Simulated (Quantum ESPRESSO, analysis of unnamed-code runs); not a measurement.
# Vibrations at H_N in BN (F-43m) from displaced atoms (Quantum ESPRESSO)

Aim: the highest vibrational modes at H_N in BN (F-43m), charge 0, from forces under small displacements. Model: a cell of 128 host atoms with 1 N taken out and 1 H put in.

Program: Quantum ESPRESSO 7.5. Level of theory: Quantum ESPRESSO plane-wave DFT, PBE, GBRV 1.5 PBE potentials; relaxation and finite-displacement force constants of a defect supercell. Results are calculated unless marked as measured.

## (1) Starting point

The cell holds 128 atoms: 64 B, 63 N and 1 H. Cell: a = 10.251 Å, b = 10.251 Å, c = 10.251 Å, α = 60.0°, β = 60.0°, γ = 60.0°. It derives from BN. Nearest the centre at fractional (0.312, 0.562, 0.562): H54 at 0.10 Å, B85 at 1.47 Å, B55 at 1.58 Å, B61 at 1.60 Å, B53 at 1.60 Å, N56 at 2.44 Å, N30 at 2.48 Å, N46 at 2.50 Å.

The host's cell was relaxed beforehand at this level; the supercell's shortest repeat is 10.3 Å, and it is sampled at the zone centre.

## (2) Relaxation

Harmonic modes want a structure without forces; the start is slightly displaced and has no symmetry.

pw.in

```
&CONTROL
  calculation = 'relax'
  prefix = 'pwscf'
  outdir = './tmp'
  pseudo_dir = './pseudo'
  tprnfor = .true.
  disk_io = 'low'
  nstep = 90
  forc_conv_thr = 0.00047
  etot_conv_thr = 0.0001
/
&SYSTEM
  ibrav = 0
  A = 10.25129157
  nat = 128
  ntyp = 3
  ecutwfc = 45
  ecutrho = 360
  nbnd = 262
  occupations = 'smearing'
  smearing = 'fd'
  degauss = 0.00073499
  nosym = .true.
/
&ELECTRONS
  conv_thr = 1d-07
  electron_maxstep = 100
  mixing_beta = 0.5
/
&IONS
  ion_dynamics = 'bfgs'
/
ATOMIC_SPECIES
B     10.8100 b_pbe_v1.4.uspp.F.UPF
N     14.0070 n_pbe_v1.2.uspp.F.UPF
H      1.0080 h_pbe_v1.4.uspp.F.UPF
CELL_PARAMETERS alat
   0.0000000000    0.7071067809    0.7071067809
   0.7071067809    0.0000000000    0.7071067809
   0.7071067809    0.7071067809    0.0000000000
ATOMIC_POSITIONS alat
B      0.0000018000    0.0004371335   -0.0004011268
N      0.0870852067    0.0877230596    0.0869373404
[... 13 atom lines left out ...]
N      0.7932312996    0.6199759080    0.2653396853
[... 5 atom lines left out ...]
N      0.7868094337    0.4377034799    0.4405063386
B      0.8851985746    0.5320058092    0.3516167645
N      0.9664581000    0.6234512766    0.4273648935
[... 3 atom lines left out ...]
N      0.7950507742    0.2656809618    0.6185417183
B      0.8835948039    0.3519232537    0.5303132271
N      0.9690265164    0.4504733053    0.6234965276
B      1.0606248437    0.5313080810    0.5298327783
N      1.1505880221    0.6187105325    0.6195720560
[... 13 atom lines left out ...]
N      0.6292661809    0.6182369946    0.4399377252
B      0.7068728587    0.7056799085    0.3551608758
N      0.7915232490    0.7951206117    0.4361378616
[... 3 atom lines left out ...]
N      0.6187766633    0.4391962291    0.6165241606
B      0.6970209200    0.5244270788    0.5424314209
H      0.7905842848    0.6110065237    0.6211863638
B      0.8941792924    0.6964689191    0.5288045083
N      0.9676476316    0.7826112436    0.6240952683
[... 2 atom lines left out ...]
B      0.7054851402    0.3517739521    0.7090609715
N      0.7917850738    0.4440757157    0.7952479126
B      0.8806559911    0.5266137664    0.7117165605
N      0.9700633147    0.6176104486    0.7956577048
B      1.0623816739    0.7081025251    0.7076666132
[... 12 atom lines left out ...]
N      0.4425365829    0.6172708670    0.6177555418
B      0.5288682557    0.7058094197    0.5306160125
N      0.6129900725    0.7981001633    0.6212041390
B      0.7100700577    0.8818455050    0.5316292913
N      0.7953641870    0.9722512950    0.6165969487
[... 2 atom lines left out ...]
B      0.5302986664    0.5271103709    0.7060941194
N      0.6043144195    0.5949304179    0.7916167244
B      0.7168633065    0.7074515173    0.6985282591
N      0.7886128260    0.8037668659    0.7966483487
B      0.8839537101    0.8838052492    0.7071629693
[... 3 atom lines left out ...]
B      0.7070960140    0.5283918242    0.8864031171
N      0.7976320399    0.6180401035    0.9734010295
B      0.8844375664    0.7032825416    0.8842498661
[... 34 atom lines left out ...]
N      1.1473635813    1.1492187735    1.1473644675
K_POINTS gamma
```

On the command line:

```bash
$ OMP_NUM_THREADS=1 mpirun -n 4 pw.x -in pw.in > pw.out
```

The program printed:

```text
[shortened: banners, details of potentials and solvers, and blank lines are left out]
     gamma-point specific algorithms are used
     one sub-group per band group will be used
     scalapack distributed-memory algorithm (size of sub-group:  2*  2 procs)
     bravais-lattice index     =            0
     lattice parameter (alat)  =      19.3721  a.u.
     unit-cell volume          =    5140.6420 (a.u.)^3
     number of atoms/cell      =          128
     number of atomic types    =            3
     number of electrons       =       508.00
     number of Kohn-Sham states=          262
     kinetic-energy cutoff     =      45.0000  Ry
     charge density cutoff     =     360.0000  Ry
     scf convergence threshold =      1.0E-07
     mixing beta               =       0.5000
     number of iterations used =            8  plain     mixing
     energy convergence thresh.=      1.0E-04
     force convergence thresh. =      4.7E-04
     Exchange-correlation=  SLA  PW   PBX  PBC
                           (   1   4   3   4   0   0   0)
     nstep                     =           90
     crystal axes: (cart. coord. in units of alat)
               a(1) = (   0.000000   0.707107   0.707107 )
               a(2) = (   0.707107   0.000000   0.707107 )
               a(3) = (   0.707107   0.707107   0.000000 )
     PseudoPot. # 1 for B  read from file:
     b_pbe_v1.4.uspp.F.UPF
     Pseudo is Ultrasoft + core correction, Zval =  3.0
     PseudoPot. # 2 for N  read from file:
     n_pbe_v1.2.uspp.F.UPF
     Pseudo is Ultrasoft + core correction, Zval =  5.0
     PseudoPot. # 3 for H  read from file:
     h_pbe_v1.4.uspp.F.UPF
     Pseudo is Ultrasoft, Zval =  1.0
     atomic species   valence    mass     pseudopotential
     B                 3.00    10.81000     B ( 1.00)
     N                 5.00    14.00700     N ( 1.00)
     H                 1.00     1.00800     H ( 1.00)
     No symmetry found
     site n.     atom                  positions (alat units)
         1        B      tau(   1) = (   0.0000018   0.0004371  -0.0004011  )
         2        N      tau(   2) = (   0.0870852   0.0877231   0.0869373  )
         3        B      tau(   3) = (   0.1768647   0.1787377  -0.0007202  )
         4        N      tau(   4) = (   0.2642571   0.2658818   0.0889106  )
[...]
number of k points=     1  Fermi-Dirac smearing, width (Ry)=  0.0007
                       cart. coord. in units 2pi/alat
        k(    1) = (   0.0000000   0.0000000   0.0000000), wk =   2.0000000
     Dense  grid:   296526 G-vectors     FFT dimensions: ( 120, 120, 120)
     Smooth grid:   105016 G-vectors     FFT dimensions: (  90,  90,  90)
     starting charge     507.9814, renormalised to     508.0000
     Self-consistent Calculation
     iteration #  1     ecut=    45.00 Ry     beta= 0.50
     total energy              =   -1685.84100518 Ry
     estimated scf accuracy    <      14.76249563 Ry
     iteration #  2     ecut=    45.00 Ry     beta= 0.50
     total energy              =   -1688.80733770 Ry
     estimated scf accuracy    <       1.84904788 Ry
     iteration #  3     ecut=    45.00 Ry     beta= 0.50
     total energy              =   -1688.91797894 Ry
     estimated scf accuracy    <       0.99092623 Ry
[...]
[... 150 further cycles ...]
[...]
estimated scf accuracy    <       0.00000016 Ry
     iteration #  4     ecut=    45.00 Ry     beta= 0.50
     total energy              =   -1689.58718033 Ry
     estimated scf accuracy    <       0.00000002 Ry
     iteration #  5     ecut=    45.00 Ry     beta= 0.50
     total energy              =   -1689.58718034 Ry
     estimated scf accuracy    <          3.9E-09 Ry
     iteration #  6     ecut=    45.00 Ry     beta= 0.50
     End of self-consistent calculation
          k = 0.0000 0.0000 0.0000 ( 13115 PWs)   bands (ev):
    -9.1612  -7.8042  -7.7949  -7.7677  -7.7328  -7.6869  -7.6489  -7.6447
    -7.5479  -7.2597  -7.2561  -7.2554  -7.2152  -7.1688  -6.9435  -5.6282
    -5.5980  -5.5966  -5.5719  -5.5667  -5.5640  -5.5487  -5.5399  -5.5309
    -5.5185  -5.4369  -5.3285  -5.0348  -5.0299  -4.9525  -4.9348  -4.7157
[...]
the Fermi energy is    14.4271 ev
!    total energy              =   -1689.58718034 Ry
     estimated scf accuracy    <          3.5E-10 Ry
     smearing contrib. (-TS)   =       0.00000000 Ry
     internal energy E=F+TS    =   -1689.58718034 Ry
     The total energy is F=E-TS. E is the sum of the following terms:
     one-electron contribution =     268.60367964 Ry
     hartree contribution      =     236.75663533 Ry
     xc contribution           =    -542.00114673 Ry
     ewald contribution        =   -1652.94634857 Ry
     convergence has been achieved in   6 iterations
     Forces acting on atoms (cartesian axes, Ry/au):
     atom    1 type  1   force =    -0.00011654   -0.00022973   -0.00007875
     atom    2 type  2   force =    -0.00010125   -0.00022322   -0.00020365
     atom    3 type  1   force =    -0.00018222   -0.00000046   -0.00007832
     atom    4 type  2   force =    -0.00013578   -0.00006809   -0.00009418
[...]
Total force =     0.002591     Total SCF correction =     0.000046
     Energy error            =      2.2E-05 Ry
     Gradient error          =      5.1E-04 Ry/Bohr
     number of scf cycles    =  19
     number of bfgs steps    =  18
     energy             old  =   -1689.5871582611 Ry
     energy             new  =   -1689.5871803380 Ry
     CASE: energy            _new < energy            _old
     new trust radius        =       0.0018887337 bohr
     new conv_thr            =       0.0000000010 Ry
ATOMIC_POSITIONS (alat)
B                0.0007649054       -0.0000839788        0.0002377220
N                0.0887302418        0.0883606723        0.0886886028
B                0.1765172509        0.1773249341       -0.0000034374
N                0.2649837121        0.2657869146        0.0877845995
[...]
Self-consistent Calculation
     iteration #  1     ecut=    45.00 Ry     beta= 0.50
     total energy              =   -1689.58718756 Ry
     estimated scf accuracy    <       0.00000204 Ry
     iteration #  2     ecut=    45.00 Ry     beta= 0.50
     total energy              =   -1689.58718771 Ry
     estimated scf accuracy    <       0.00000027 Ry
     iteration #  3     ecut=    45.00 Ry     beta= 0.50
     total energy              =   -1689.58718775 Ry
     estimated scf accuracy    <       0.00000004 Ry
     iteration #  4     ecut=    45.00 Ry     beta= 0.50
     total energy              =   -1689.58718776 Ry
     estimated scf accuracy    <          5.8E-09 Ry
     iteration #  5     ecut=    45.00 Ry     beta= 0.50
     End of self-consistent calculation
          k = 0.0000 0.0000 0.0000 ( 13115 PWs)   bands (ev):
    -9.1611  -7.8037  -7.7945  -7.7671  -7.7325  -7.6874  -7.6496  -7.6448
    -7.5478  -7.2596  -7.2562  -7.2553  -7.2153  -7.1685  -6.9435  -5.6282
    -5.5979  -5.5965  -5.5717  -5.5666  -5.5641  -5.5488  -5.5397  -5.5312
    -5.5183  -5.4365  -5.3284  -5.0347  -5.0298  -4.9526  -4.9347  -4.7154
[...]
the Fermi energy is    14.4273 ev
!    total energy              =   -1689.58718776 Ry
     estimated scf accuracy    <          8.5E-10 Ry
     smearing contrib. (-TS)   =       0.00000000 Ry
     internal energy E=F+TS    =   -1689.58718776 Ry
     The total energy is F=E-TS. E is the sum of the following terms:
     one-electron contribution =     268.61499682 Ry
     hartree contribution      =     236.75157080 Ry
     xc contribution           =    -542.00083964 Ry
     ewald contribution        =   -1652.95291575 Ry
     convergence has been achieved in   5 iterations
     Forces acting on atoms (cartesian axes, Ry/au):
     atom    1 type  1   force =    -0.00005793   -0.00012862   -0.00008725
     atom    2 type  2   force =    -0.00004111   -0.00006108   -0.00011149
     atom    3 type  1   force =    -0.00006809   -0.00000220   -0.00006893
     atom    4 type  2   force =    -0.00004510   -0.00008088   -0.00006095
[...]
Total force =     0.001540     Total SCF correction =     0.000057
     Energy error            =      7.4E-06 Ry
     Gradient error          =      2.6E-04 Ry/Bohr
     bfgs converged in  20 scf cycles and  19 bfgs steps
     (criteria: energy <  1.0E-04 Ry, force <  4.7E-04 Ry/Bohr)
     End of BFGS Geometry Optimization
     Final energy             =   -1689.5871877577 Ry
Begin final coordinates
ATOMIC_POSITIONS (alat)
B                0.0007649054       -0.0000839788        0.0002377220
N                0.0887302418        0.0883606723        0.0886886028
B                0.1765172509        0.1773249341       -0.0000034374
N                0.2649837121        0.2657869146        0.0877845995
[...]
End final coordinates
   JOB DONE.
```

The job ended after 15 min (4 MPI ranks of Arm Neoverse V2, shared host; peak memory 1.7 GiB; 61 min of CPU time).

The steps of the relaxation:

```csv
step,energy less that of the first step (eV)
0,0.0000
1,-4.5611
2,-5.5645
3,-5.9812
4,-6.3277
5,-6.5420
6,-6.7004
7,-6.8870
8,-7.0814
9,-7.2308
10,-7.3698
11,-7.4730
12,-7.5018
13,-7.5177
14,-7.5249
15,-7.5288
16,-7.5307
17,-7.5315
18,-7.5318
19,-7.5319
```

The atoms that moved most (Å):

```csv
atom,dx,dy,dz,length
H54,-0.734,0.060,-0.044,0.737
B61,0.181,0.169,-0.178,0.305
B85,-0.259,0.016,0.110,0.282
N84,0.102,0.238,0.049,0.264
N24,0.115,-0.069,0.147,0.199
N56,0.104,0.132,-0.039,0.173
B53,-0.068,0.035,-0.147,0.166
N46,-0.163,-0.001,0.001,0.163
```

First to last step the energy falls by 7.532 eV; the largest move, 0.74 Å, is that of H54.

## (3) Displaced atoms

Forces at +u and −u give one row of force constants by a central difference; the threshold is tighter, since small differences of forces are read.

8 atoms, the light atom and those nearest to it (N46, N52, B53, H54, B55, N78, N84 and B85) are moved by ±0.015 Å along x, y and z, one at a time: 48 runs. The first:

pw.in

```
&CONTROL
  calculation = 'scf'
  prefix = 'pwscf'
  outdir = './tmp'
  pseudo_dir = './pseudo'
  tprnfor = .true.
  disk_io = 'low'
/
&SYSTEM
  ibrav = 0
  A = 10.25129157
  nat = 128
  ntyp = 3
  ecutwfc = 45
  ecutrho = 360
  nbnd = 262
  occupations = 'smearing'
  smearing = 'fd'
  degauss = 0.00073499
  nosym = .true.
/
&ELECTRONS
  conv_thr = 3d-09
  electron_maxstep = 100
  mixing_beta = 0.5
  startingpot = 'file'
  startingwfc = 'file'
/
ATOMIC_SPECIES
B     10.8100 b_pbe_v1.4.uspp.F.UPF
N     14.0070 n_pbe_v1.2.uspp.F.UPF
H      1.0080 h_pbe_v1.4.uspp.F.UPF
CELL_PARAMETERS alat
   0.0000000000    0.7071067809    0.7071067809
   0.7071067809    0.0000000000    0.7071067809
   0.7071067809    0.7071067809    0.0000000000
ATOMIC_POSITIONS alat
B      0.0007649054   -0.0000839788    0.0002377220
N      0.0887302418    0.0883606723    0.0886886028
[... 45 atom lines left out ...]
N      0.7960056922    0.7884075012    0.4484464156
[... 4 atom lines left out ...]
B      0.6903864362    0.5278139327    0.5280893916
H      0.7190316237    0.6168370154    0.6168690764
B      0.8983540004    0.6940551433    0.5433856390
[... 5 atom lines left out ...]
B      0.8983191536    0.5430706940    0.6943927604
[... 23 atom lines left out ...]
B      0.6915814558    0.7090040703    0.7092985633
[... 42 atom lines left out ...]
N      1.1522185883    1.1474954483    1.1478029305
K_POINTS gamma
```

The program printed:

```text
[shortened: banners, details of potentials and solvers, and blank lines are left out]
[banner, memory and clock lines left out]
     gamma-point specific algorithms are used
     one sub-group per band group will be used
     bravais-lattice index     =            0
     lattice parameter (alat)  =      19.3721  a.u.
     unit-cell volume          =    5140.6420 (a.u.)^3
     number of atoms/cell      =          128
     number of atomic types    =            3
     number of electrons       =       508.00
     number of Kohn-Sham states=          262
     kinetic-energy cutoff     =      45.0000  Ry
     charge density cutoff     =     360.0000  Ry
     scf convergence threshold =      3.0E-09
     mixing beta               =       0.5000
     number of iterations used =            8  plain     mixing
     Exchange-correlation=  SLA  PW   PBX  PBC
                           (   1   4   3   4   0   0   0)
     crystal axes: (cart. coord. in units of alat)
[...]
The initial density is read from file :
     ./tmp/pwscf.save/charge-density
     Self-consistent Calculation
     iteration #  1     ecut=    45.00 Ry     beta= 0.50
     total energy              =   -1689.58351399 Ry
     estimated scf accuracy    <       0.01549379 Ry
     iteration #  2     ecut=    45.00 Ry     beta= 0.50
[...]
total energy              =   -1689.58688906 Ry
     estimated scf accuracy    <          5.6E-09 Ry
     iteration #  9     ecut=    45.00 Ry     beta= 0.50
[...]
k = 0.0000 0.0000 0.0000 ( 13115 PWs)   bands (ev):
    -9.1612  -7.8037  -7.7944  -7.7675  -7.7331  -7.6871  -7.6491  -7.6447
[...]
the Fermi energy is    14.4272 ev
!    total energy              =   -1689.58688906 Ry
     estimated scf accuracy    <          6.3E-10 Ry
[...]
convergence has been achieved in   9 iterations
     Forces acting on atoms (cartesian axes, Ry/au):
     atom    1 type  1   force =    -0.00004956   -0.00010109   -0.00005228
[...]
Total force =     0.023610     Total SCF correction =     0.000047
```

Wall time 50 s (4 MPI ranks); peak memory 1.7 GiB; 3.3 min of CPU time.

Force on H54 when it is itself moved (eV/Å):

```csv
move,Fx,Fy,Fz
−x,0.0956,-0.0004,0.0123
+x,-0.0940,-0.0128,-0.0001
−y,0.0089,0.0962,0.0222
+y,-0.0036,-0.1088,-0.0091
−z,0.0089,0.0096,0.1088
+z,-0.0036,-0.0218,-0.0960
```

The 48 runs took 37 min together.

## (4) The modes

The force constants among the moved atoms are symmetrised, corrected on the diagonal by the sum over all atoms, weighted by the masses and diagonalised.

Frequencies (cm⁻¹): 390, 505, 566, 618, 661, 677, 732, 779, 790, 794, 804, 810, 841, 873, 889, 905, 941, 1000, 1033, 1108, 1110, 1288, 1320, 1578.

The highest, neighbours within 1.3 cm⁻¹ together:

| mode (cm⁻¹) | modes | mostly on | share |
| --- | --- | --- | --- |
| 1578 | 1 | H54 | 0.86 |
| 1320 | 1 | H54 | 0.93 |
| 1288 | 1 | H54 | 0.91 |
| 1110 | 1 | B85 | 0.49 |
| 1108 | 1 | 2 B atoms | 0.63 |
| 1033 | 1 | 4 N atoms | 0.53 |
| 1000 | 1 | B85 and 4 N | 0.82 |
| 941 | 1 | 4 N atoms | 0.62 |

With one mass changed (modes that lie mostly on that atom and can be followed):

```csv
atom,new mass (u),mode (cm⁻¹),with the new mass (cm⁻¹),old over new
H54,2.014,1578,1201,1.314
H54,2.014,1288,977,1.318
```

## (5) Summary of results

- atoms displaced: 8
- highest modes: 1578, 1320, 1288, 1110 cm⁻¹
- highest mode lies on: H54, share 0.86

The highest mode lies at 1578 cm⁻¹, with a share of 0.86 on H54. In the relaxed cell the nearest neighbours of H54 are B53 at 1.32 Å, B85 at 1.37 Å and N46 at 2.11 Å. Whether the electrons beyond those of H⁺ bind to the hydrogen or fill the cell's lowest conduction state wasn't tested here. A mass of 2.01 u on H54 moves the 1578 cm⁻¹ mode to 1201 cm⁻¹, a ratio of 1.314 against 1.414 for the atom alone on a fixed wall. The host's spectrum isn't part of this session; modes inside it are discrete here only because the other atoms are held. The runs told in this session's steps took 53 min of wall time together, on 4 MPI ranks. Limits: harmonic modes at zero temperature, one cell at the zone centre, and PBE's own bond lengths, which move frequencies by a few per cent; hydrogen in a bridge or a short hydrogen bond is strongly anharmonic, and modes on the outer displaced atoms depend on the cut.

[Logs are printed without paths, hosts, clocks, repeated set-up lines and the standing remarks that a program may print on its own settings, such as how far it seeks lower states.]

[Hosts, paths, dates, database ids (printed as entryN), source tags and the programs' standing remarks are cut or masked in the printed files.]
